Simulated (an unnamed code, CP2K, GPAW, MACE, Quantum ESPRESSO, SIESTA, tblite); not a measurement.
# GPAW runs on generalised stacking fault on (110) of a KCl-RbCl solid solution (80 atoms)

Aim: run generalised stacking fault on (110) of a KCl-RbCl solid solution (80 atoms) in GPAW and see how near its forces come to a plane-wave reference.

Calculated with GPAW 26.7.0; the method is named at each step.

**1. The structure**

The cell holds 80 atoms: 13 Rb, 40 Cl and 27 K. Its edges and angles: a = 7.339 Å, b = 10.379 Å, c = 26.265 Å, α = 90.0°, β = 82.6°, γ = 90.0°. CsCl-type KCl lattice (a = 3.6697 Å, the value set for the mixture), cell with z along [110], 2 x 2 x 5 periods; the third cell vector is tilted by 0.917 of [001] and lengthened by 0.1 Å, so the cell holds one fault; displaced by a Gaussian of 0.01 Å; 13 of 40 K sites given to Rb at random (lattice constant by Vegard's rule between KCl and RbCl). Then every atom was moved at random, 0.02 Å r.m.s. a Cartesian component. The structure's axis is c.

The yardstick, on the same geometry:

| Quantity | Value |
| --- | --- |
| method | Kohn-Sham DFT, PBE, SSSP efficiency 1.3.0 pseudopotentials, plane waves (Quantum ESPRESSO 7.5); sssp-pbe-1.3.0-efficiency, cutoffs 45/360 Ry, Γ point |
| r.m.s. force component | 0.1126 eV/Å |
| longest force | 0.3886 eV/Å |
| pressure | 5.378 GPa |
| gap (highest filled to lowest empty level) | 5.531 eV |
| time | 7.2 min on 4 MPI ranks of Arm Neoverse V2, shared host |
| CPU time | 29 min |

**2. PBE, LCAO dzp, h 0.2 Å**

Method: Kohn-Sham DFT, PBE, PAW, atomic orbitals (dzp).

run.py

```python
import numpy as np
from ase.io import read
from gpaw import GPAW, FermiDirac

atoms = read("structure.xyz")
atoms.calc = GPAW(
    mode="lcao",
    basis="dzp",
    h=0.2,
    xc="PBE",
    kpts={"size": (1, 1, 1), "gamma": True},
    occupations=FermiDirac(0.05),
    maxiter=200,
    symmetry={"point_group": False},
    txt="gpaw.txt",
)
energy = atoms.get_potential_energy(force_consistent=True)
forces = atoms.get_forces()
print(f"energy {energy:.6f} eV")
print("forces (eV/A)")
for i, (a, f) in enumerate(zip(atoms, forces)):
    print(f"{i:4d} {a.symbol:2s} {f[0]:10.5f} {f[1]:10.5f} {f[2]:10.5f}")
print(f"Fermi level {atoms.calc.get_fermi_level():.4f} eV")
for k in range(len(atoms.calc.get_ibz_k_points())):
    for s in range(atoms.calc.get_number_of_spins()):
        e = atoms.calc.get_eigenvalues(kpt=k, spin=s)
        n = np.searchsorted(e, atoms.calc.get_fermi_level())
        print(f"k {k} spin {s} levels about the Fermi level:", np.round(e[max(n - 6, 0):n], 4).tolist(), "|", np.round(e[n:n + 6], 4).tolist())
```

structure.xyz

```xyz
80
Lattice="7.33940 0.00000 0.00000 0.00000 10.37948 0.00000 3.36387 0.00000 26.04870" Properties=species:S:1:pos:R:3 pbc="T T T"
Rb 7.32250 0.02543 25.91611
Cl 1.84301 10.36910 2.59341
K 3.67618 0.00270 25.96587
Cl 5.52785 10.36381 2.62597
K 7.31918 5.18860 25.90856
Cl 1.85726 5.19991 2.57934
K 3.67137 5.19275 25.90074
Cl 5.54156 5.16109 2.60200
K 7.34536 2.61822 2.55876
Cl 1.85132 2.56913 5.15452
Rb 3.67303 2.60297 2.57596
Cl 5.51974 2.59964 5.14514
K 7.33627 0.03052 5.17093
Cl 1.83114 10.37906 7.76720
Rb 3.66154 0.01837 5.16442
Cl 5.51134 10.35665 7.78544
K 7.34883 7.75866 2.61633
Cl 1.80887 7.77537 5.19125
K 3.67336 7.77672 2.60747
Cl 5.55561 7.80246 5.17510
K 7.36779 5.20707 5.18317
Cl 1.83557 5.17801 7.78101
K 3.65628 5.16244 5.16233
Cl 5.52199 5.19701 7.80706
K 7.31497 2.59767 7.78465
Cl 1.84020 2.59622 10.35566
K 3.64340 2.59383 7.82868
Cl 5.49852 2.60681 10.35957
Rb 7.30121 10.35799 10.33274
Cl 1.85739 0.06944 12.96444
Rb 3.61205 10.37844 10.38952
Cl 5.49713 0.00602 12.95923
K 7.34169 7.77485 7.73464
Cl 1.81436 7.79374 10.36582
Rb 3.66954 7.80319 7.77476
Cl 5.53467 7.79333 10.38379
K 7.32436 5.21486 10.33300
Cl 1.79569 5.20510 12.97824
K 3.65751 5.16275 10.34941
Cl 5.47933 5.16587 12.94073
Rb 7.32346 2.57619 12.94438
Cl 9.12612 2.56114 15.55785
K 3.68955 2.59871 12.95610
Cl 5.51324 2.59975 15.56592
K 7.35111 10.34004 15.55290
Cl 9.18016 10.36370 18.17861
K 3.71848 0.03103 15.57400
Cl 5.51529 10.37035 18.10463
K 7.37310 7.80392 12.97017
Cl 9.18468 7.78274 15.57764
K 3.68727 7.76530 12.98163
Cl 5.51430 7.77413 15.57009
K 7.32382 5.16317 15.58884
Cl 9.17831 5.20168 18.17053
Rb 3.65561 5.18683 15.55316
Cl 5.51036 5.19036 18.15568
[... 20 atom lines left out ...]
K 7.34904 7.77361 23.32765
Cl 9.17374 7.80900 25.96456
Rb 3.70907 7.77984 23.33338
Cl 5.51391 7.81077 25.93930
```

The run is started by

```bash
$ OMP_NUM_THREADS=1 python run.py > output.txt
```

What it wrote:

```text
energy -235.151495 eV
forces (eV/A)
   0 Rb    0.19629   -0.05710    0.11794
   1 Cl   -0.15184   -0.12340   -0.19463
   2 K     0.03464   -0.01408    0.07346
   3 Cl    0.28524   -0.06768   -0.20238
   4 K     0.20374    0.06311    0.12280
   5 Cl   -0.05447    0.11246   -0.10520
   6 K     0.06362    0.08953    0.12963
   7 Cl    0.07129    0.18973   -0.09760
   8 K    -0.03431   -0.00813    0.00824
   9 Cl   -0.27736    0.24239    0.23489
  10 Rb    0.00257   -0.04076   -0.04295
  11 Cl    0.16222    0.17697    0.26175
  12 K     0.07077    0.02501   -0.00358
  13 Cl   -0.22011    0.15717   -0.12415
  14 Rb    0.13974   -0.09467    0.01296
  15 Cl    0.09710    0.21165   -0.19918
  16 K    -0.08480    0.01147   -0.09133
  17 Cl   -0.02632   -0.12035   -0.11095
  18 K    -0.04370   -0.02369    0.00267
  19 Cl   -0.04076   -0.18511   -0.06658
  20 K     0.00046   -0.06447    0.00995
  21 Cl   -0.06337   -0.09613   -0.06577
  22 K     0.15576   -0.03126    0.04496
  23 Cl   -0.00860   -0.13162   -0.14384
[...]
72 K     0.05260    0.01554    0.03365
  73 Cl   -0.05874    0.07740   -0.08185
  74 K    -0.11337   -0.01721    0.02396
  75 Cl   -0.27613    0.13345   -0.15383
  76 K     0.02988    0.00586    0.08414
  77 Cl   -0.05504   -0.15853    0.09985
  78 Rb   -0.18053    0.13172    0.07694
  79 Cl   -0.06270   -0.18307    0.16096
Fermi level 4.6299 eV
k 0 spin 0 levels about the Fermi level: [2.2666, 2.3001, 2.3384, 2.3492, 2.3502, 2.3744] | [7.7184, 8.2447, 8.29, 9.0955, 9.1146, 9.1844]
```

gpaw.txt:

```text
Input parameters:
  mode=LCAO(),
  basis={'default': 'dzp'},
  h=0.2,
  kpts=MonkhorstPack(size=(1, 1, 1), gamma=True),
  maxiter=200,
  occupations=Occupations(name='fermi-dirac', width=0.05, fixmagmom=False),
  symmetry=Symmetry(point_group=False),
  xc=XC(name='PBE')
Unit cell  # Å
| periodic |        x |         y |         z |   lengths |    angles |
|----------|----------|-----------|-----------|-----------|-----------|
|      yes | 7.339400 |  0.000000 |  0.000000 |  7.339400 | 90.000000 |
|      yes | 0.000000 | 10.379480 |  0.000000 | 10.379480 | 82.641677 |
|      yes | 3.363870 |  0.000000 | 26.048700 | 26.265003 | 90.000000 |
Number of symmetries: 1
Symmetry operations  # r_c * U_cc + t_c -> r_c
|   | kind |            matrix            |
|---|------|------------------------------|
| 0 |  E   |  1, 0, 0,  0, 1, 0,  0, 0, 1 |
BZ-sampling:
  Number of BZ points: 1
  Number of IBZ points: 1
  Monkhorst-Pack size: [1, 1, 1]
  Monkhorst-Pack shift: [0, 0, 0]
[... lines left out ...]
        l=1, rc=13.1094 Bohr: p-type Gaussian polarization
      Number of RI-basis functions 0
Reference energy: -1998862.394227  # eV
eigensolver:
density mixing:
  MSR1-Mixer
occupation numbers:
  Fermi-Dirac:
    width: 0.0500  # eV
FastPoissonSolver using
    Stencil: 8*3+1=25 point O(h^6) finite-difference Laplacian
xc functional:
  name: PBE with 2 nearest neighbor stencil
interpolation: tri-quintic # 5. degree polynomial
convergence criteria:
- Maximum [total energy] change in last 3 cyles: 0.0005 eV / valence electron
- Maximum integral of absolute [dens]ity change: 0.0001 electrons / valence electron
- Maximum integral of absolute [eigenst]ate change: 4e-08 eV^2 / valence electron
maximum number of iterations: 200
SCF iterations
|iter     |      energy | eigst |  dens |
|---------|-------------|-------|-------|
|iter:   1| -241.137633 |      c|       |
|iter:   2| -240.056732 |      c| -1.41 |
|iter:   3| -235.166316 |      c| -1.44 |
|iter:   4| -235.147373 |      c| -1.86 |
|iter:   5| -235.151529c|      c| -2.31 |
|iter:   6| -235.151487c|      c| -3.46 |
|iter:   7| -235.151495c|      c| -4.20c|
Converged in 7 steps
Energy contributions relative to reference atoms: (reference = -1998862.394227)
Energy contributions:
  Kinetic:         685.932333
  Coulomb:        -590.090661
  Zero:              5.480306
  External:          0.000000
  Xc:             -336.473473
  Entropy:           0.000000
  Spinorbit:         0.000000
  ----------------------------
  Free energy:    -235.151495
  Extrapolated:   -235.151495
dipole moment: (76.989868, 156.632716, 654.695968)  # |e|*Ang
Fermi level: 4.630
Eigenvalues  # (at kpt = [0.000, 0.000, 0.000])
| band index |      eig [eV] | occ [0-2] |
|------------|---------------|-----------|
|          0 |       -25.991 |     2.000 |
|        ... |               |           |
|        312 |         2.235 |     2.000 |
|        313 |         2.255 |     2.000 |
[...]
|        327 |         9.414 |     0.000 |
|        ... |               |           |
|        359 |        11.284 |     0.000 |
Gap: 5.344 eV
Transition (v -> c):
  (s=0, k=0, n=319, [0.00, 0.00, 0.00]) -> (s=0, k=0, n=320, [0.00, 0.00, 0.00])
No difference between direct/indirect transitions
```

Banners, paths, timers and routine set-up lines are dropped from the logs unmarked, and long logs keep their key lines alone; longer cuts are marked.

Against the reference:

```yaml
r_m_s_force_component: 0.1211 eV/Å
r_m_s_difference_of_force_components: 42.05 meV/Å
longest_difference_of_force_vectors: 161.5 meV/Å
force_difference_over_r_m_s_force: 37.35 %
slope_of_forces_against_the_reference_s: 1.008
correlation_of_force_components: 0.9378
spacing_of_highest_filled_and_lowest_empty_level: 5.344 eV
gap_difference: -0.1868 eV
```

This run lies far from the reference in forces at the same functional.

Length of the force difference by element (eV/Å):

| element | atoms | mean | most |
| --- | --- | --- | --- |
| Cl | 40 | 0.029 | 0.072 |
| K | 27 | 0.092 | 0.16 |
| Rb | 13 | 0.091 | 0.16 |

Levels nearest the highest filled one (eV from it): -0.11, -0.07, -0.04, -0.03, -0.02, 0.00, 5.34, 5.87, 5.92, 6.72, 6.74, 6.81.

A closer look about Cl10, which bears the longest force: 9 atoms, nearest first, numbered in the order of the input, with positions taken from that point.

| atom | x | y | z | distance (Å) | bonds | Fx | Fy | Fz (eV/Å) |
| --- | --- | --- | --- | --- | --- | --- | --- | --- |
| Cl10 | 0.00 | 0.00 | 0.00 | 0.00 | 8 | -0.277 | 0.242 | 0.235 |
| Rb15 | 1.81 | -2.55 | 0.01 | 3.13 | 8 | 0.140 | -0.095 | 0.013 |
| K13 | -1.85 | -2.54 | 0.02 | 3.14 | 8 | 0.071 | 0.025 | -0.004 |
| Rb11 | 1.82 | 0.03 | -2.58 | 3.16 | 8 | 0.003 | -0.041 | -0.043 |
| K23 | 1.80 | 2.59 | 0.01 | 3.16 | 8 | 0.156 | -0.031 | 0.045 |
| K9 | -1.85 | 0.05 | -2.60 | 3.19 | 8 | -0.034 | -0.008 | 0.008 |
| K21 | -1.82 | 2.64 | 0.03 | 3.21 | 8 | 0.000 | -0.064 | 0.010 |
| K27 | 1.79 | 0.02 | 2.67 | 3.22 | 8 | 0.039 | -0.040 | -0.085 |
| K25 | -1.88 | 0.03 | 2.63 | 3.23 | 8 | 0.001 | 0.008 | -0.078 |

Atoms are counted from 1 here, from 0 in the log.

Forces lie 37 % from the reference's.

**3. RPBE, LCAO dzp, h 0.2 Å**

Method: Kohn-Sham DFT, RPBE, PAW, atomic orbitals (dzp).

Changes to run.py since step 2:

```diff
@@ -9,3 +9,3 @@
     h=0.2,
-    xc="PBE",
+    xc="RPBE",
     kpts={"size": (1, 1, 1), "gamma": True},
```

structure.xyz is that of step 2.

What it wrote:

```text
energy -215.028328 eV
forces (eV/A)
   0 Rb    0.18295   -0.05981    0.13541
   1 Cl   -0.15728   -0.12912   -0.20321
   2 K     0.00832   -0.01156    0.07753
   3 Cl    0.30184   -0.07145   -0.21896
   4 K     0.19095    0.06837    0.14014
   5 Cl   -0.05408    0.11745   -0.11630
[...]
77 Cl   -0.06148   -0.16896    0.11352
  78 Rb   -0.18478    0.13118    0.07789
  79 Cl   -0.07158   -0.19340    0.18084
Fermi level 4.8398 eV
k 0 spin 0 levels about the Fermi level: [2.3946, 2.4262, 2.465, 2.4751, 2.4761, 2.4994] | [8.1542, 8.6689, 8.7125, 9.5244, 9.5435, 9.6137]
```

gpaw.txt:

```text
Input parameters:
  mode=LCAO(),
  basis={'default': 'dzp'},
  h=0.2,
  kpts=MonkhorstPack(size=(1, 1, 1), gamma=True),
  maxiter=200,
  occupations=Occupations(name='fermi-dirac', width=0.05, fixmagmom=False),
[... lines left out ...]
  Fermi-Dirac:
[... lines left out ...]
convergence criteria:
- Maximum [total energy] change in last 3 cyles: 0.0005 eV / valence electron
[... lines left out ...]
Converged in 7 steps
[... lines left out ...]
  Free energy:    -215.028328
[... lines left out ...]
Fermi level: 4.840
[... lines left out ...]
|        ... |               |           |
|        359 |        11.658 |     0.000 |
Gap: 5.655 eV
Transition (v -> c):
  (s=0, k=0, n=319, [0.00, 0.00, 0.00]) -> (s=0, k=0, n=320, [0.00, 0.00, 0.00])
No difference between direct/indirect transitions
```

Compared with the plane-wave run:

* r.m.s. force component: 0.1268 eV/Å
* r.m.s. difference of force components: 38.98 meV/Å
* longest difference of force vectors: 144.6 meV/Å
* force difference over r.m.s. force: 34.62 %
* slope of forces against the reference's: 1.074
* correlation of force components: 0.9538
* gap (highest filled to lowest empty level): 5.655 eV
* gap difference: 0.124 eV

Against the first run (37 %), the force difference from the reference is 35 %; the model has changed, so this is no error of the program alone.

**4. PBE, LCAO szp(dzp), h 0.2 Å**

Method: Kohn-Sham DFT, PBE, PAW, atomic orbitals (szp(dzp)).

Changes to run.py since step 3:

```diff
@@ -7,5 +7,5 @@
     mode="lcao",
-    basis="dzp",
+    basis="szp(dzp)",
     h=0.2,
-    xc="RPBE",
+    xc="PBE",
     kpts={"size": (1, 1, 1), "gamma": True},
```

structure.xyz is that of step 3.

What it wrote:

```text
energy -220.944778 eV
forces (eV/A)
   0 Rb    0.35281   -0.10923    0.22228
   1 Cl   -0.17857   -0.13483   -0.19819
   2 K     0.15641    0.02896    0.15650
   3 Cl    0.30745   -0.07722   -0.20806
   4 K     0.33692    0.08610    0.23603
   5 Cl   -0.07262    0.12745   -0.10954
   6 K     0.18475    0.05009    0.25868
   7 Cl    0.07468    0.20698   -0.10253
   8 K    -0.15913   -0.00813    0.00027
   9 Cl   -0.30586    0.25736    0.25677
  10 Rb   -0.12103   -0.03497   -0.20167
  11 Cl    0.18056    0.19114    0.29006
  12 K     0.12319    0.03283    0.00136
  13 Cl   -0.24377    0.16894   -0.14079
  14 Rb    0.21023   -0.09691    0.07338
  15 Cl    0.11217    0.22888   -0.21726
  16 K    -0.23039    0.03133   -0.24137
  17 Cl   -0.03497   -0.13017   -0.11738
  18 K    -0.14849   -0.02946   -0.11735
  19 Cl   -0.04706   -0.20144   -0.06959
  20 K     0.03366   -0.10450    0.01383
  21 Cl   -0.06815   -0.10680   -0.06400
  22 K     0.24216   -0.02254    0.07632
  23 Cl    0.00237   -0.14347   -0.14818
[...]
72 K    -0.00529    0.00177    0.02652
  73 Cl   -0.05170    0.08543   -0.08567
  74 K    -0.22052   -0.00168   -0.04574
  75 Cl   -0.29390    0.14653   -0.16720
  76 K     0.02711    0.00145    0.07994
  77 Cl   -0.03851   -0.17390    0.11541
  78 Rb   -0.22135    0.17122    0.12714
  79 Cl   -0.06379   -0.19699    0.18319
Fermi level 4.6468 eV
k 0 spin 0 levels about the Fermi level: [2.6431, 2.6765, 2.7148, 2.7411, 2.7415, 2.7583] | [7.8561, 8.3963, 8.4372, 9.5506, 9.5813, 9.658]
```

gpaw.txt:

```text
Input parameters:
  mode=LCAO(),
  basis={'default': 'szp(dzp)'},
  h=0.2,
  kpts=MonkhorstPack(size=(1, 1, 1), gamma=True),
  maxiter=200,
  occupations=Occupations(name='fermi-dirac', width=0.05, fixmagmom=False),
  symmetry=Symmetry(point_group=False),
  xc=XC(name='PBE')
Unit cell  # Å
| periodic |        x |         y |         z |   lengths |    angles |
[... lines left out ...]
  Fermi-Dirac:
[... lines left out ...]
convergence criteria:
- Maximum [total energy] change in last 3 cyles: 0.0005 eV / valence electron
[... lines left out ...]
Converged in 7 steps
[... lines left out ...]
  Free energy:    -220.944778
  Extrapolated:   -220.944778
dipole moment: (76.983194, 156.637970, 655.028800)  # |e|*Ang
Fermi level: 4.647
Eigenvalues  # (at kpt = [0.000, 0.000, 0.000])
| band index |      eig [eV] | occ [0-2] |
|------------|---------------|-----------|
|          0 |       -26.160 |     2.000 |
|        ... |               |           |
|        312 |         2.603 |     2.000 |
|        313 |         2.623 |     2.000 |
[...]
|        327 |         9.722 |     0.000 |
|        ... |               |           |
|        359 |        12.011 |     0.000 |
Gap: 5.098 eV
Transition (v -> c):
  (s=0, k=0, n=319, [0.00, 0.00, 0.00]) -> (s=0, k=0, n=320, [0.00, 0.00, 0.00])
No difference between direct/indirect transitions
```

Against the reference:

```yaml
r_m_s_force_component: 0.146 eV/Å
r_m_s_difference_of_force_components: 72.59 meV/Å
longest_difference_of_force_vectors: 322.3 meV/Å
force_difference_over_r_m_s_force: 64.47 %
slope_of_forces_against_the_reference_s: 1.133
correlation_of_force_components: 0.8736
spacing_of_highest_filled_and_lowest_empty_level: 5.098 eV
gap_difference: -0.433 eV
```

This is a coarse setting, run to see what it loses.

Against the first run (37 %), the force difference from the reference is 64 %, with 800 basis functions against 1280: the smaller basis costs accuracy.

**5. PBE, LCAO sz(dzp), h 0.2 Å**

Method: Kohn-Sham DFT, PBE, PAW, atomic orbitals (sz(dzp)).

Changes to run.py since step 4:

```diff
@@ -7,3 +7,3 @@
     mode="lcao",
-    basis="szp(dzp)",
+    basis="sz(dzp)",
     h=0.2,
```

structure.xyz is that of step 4.

What it wrote:

```text
energy -214.375436 eV
forces (eV/A)
   0 Rb    0.20624   -0.09340    0.19020
   1 Cl   -0.18083   -0.13277   -0.21655
   2 K     0.01460    0.00222    0.12440
   3 Cl    0.30487   -0.07128   -0.22769
   4 K     0.20040    0.10166    0.17146
   5 Cl   -0.07043    0.12372   -0.11933
[...]
77 Cl   -0.04186   -0.17733    0.11053
  78 Rb   -0.16729    0.13060    0.08094
  79 Cl   -0.05729   -0.19981    0.18636
Fermi level 4.6491 eV
k 0 spin 0 levels about the Fermi level: [2.788, 2.8215, 2.8648, 2.8828, 2.8834, 2.8994] | [7.8855, 8.442, 8.4802, 9.6716, 9.7197, 10.1538]
```

gpaw.txt:

```text
Input parameters:
  mode=LCAO(),
  basis={'default': 'sz(dzp)'},
  h=0.2,
  kpts=MonkhorstPack(size=(1, 1, 1), gamma=True),
  maxiter=200,
  occupations=Occupations(name='fermi-dirac', width=0.05, fixmagmom=False),
[... lines left out ...]
  Fermi-Dirac:
[... lines left out ...]
convergence criteria:
- Maximum [total energy] change in last 3 cyles: 0.0005 eV / valence electron
[... lines left out ...]
Converged in 7 steps
[... lines left out ...]
  Free energy:    -214.375436
[... lines left out ...]
Fermi level: 4.649
[... lines left out ...]
|        ... |               |           |
|        359 |        12.499 |     0.000 |
Gap: 4.986 eV
Transition (v -> c):
  (s=0, k=0, n=319, [0.00, 0.00, 0.00]) -> (s=0, k=0, n=320, [0.00, 0.00, 0.00])
No difference between direct/indirect transitions
```

Compared with the plane-wave run:

- r.m.s. force component: 0.1362 eV/Å
- r.m.s. difference of force components: 39.14 meV/Å
- longest difference of force vectors: 171.9 meV/Å
- force difference over r.m.s. force: 34.75 %
- slope of forces against the reference's: 1.171
- correlation of force components: 0.9682
- gap (highest filled to lowest empty level): 4.986 eV
- gap difference: -0.5447 eV

This is a coarse setting, run to see what it loses.

Against the first run (37 %), the force difference from the reference is 35 %, with 480 basis functions against 1280: size alone doesn't set the difference here.

[end of part 1 of 2]

[Also dropped from logs without a mark: logging warnings of Python, and SIESTA's first energy breakdown and zero terms.]

[Logs are printed without paths, hosts, clocks, repeated set-up lines and the standing remarks that a program may print on its own settings, such as how far it seeks lower states.]

[Hosts, paths, dates, database ids (printed as entryN), source tags and the programs' standing remarks are cut or masked in the printed files.]
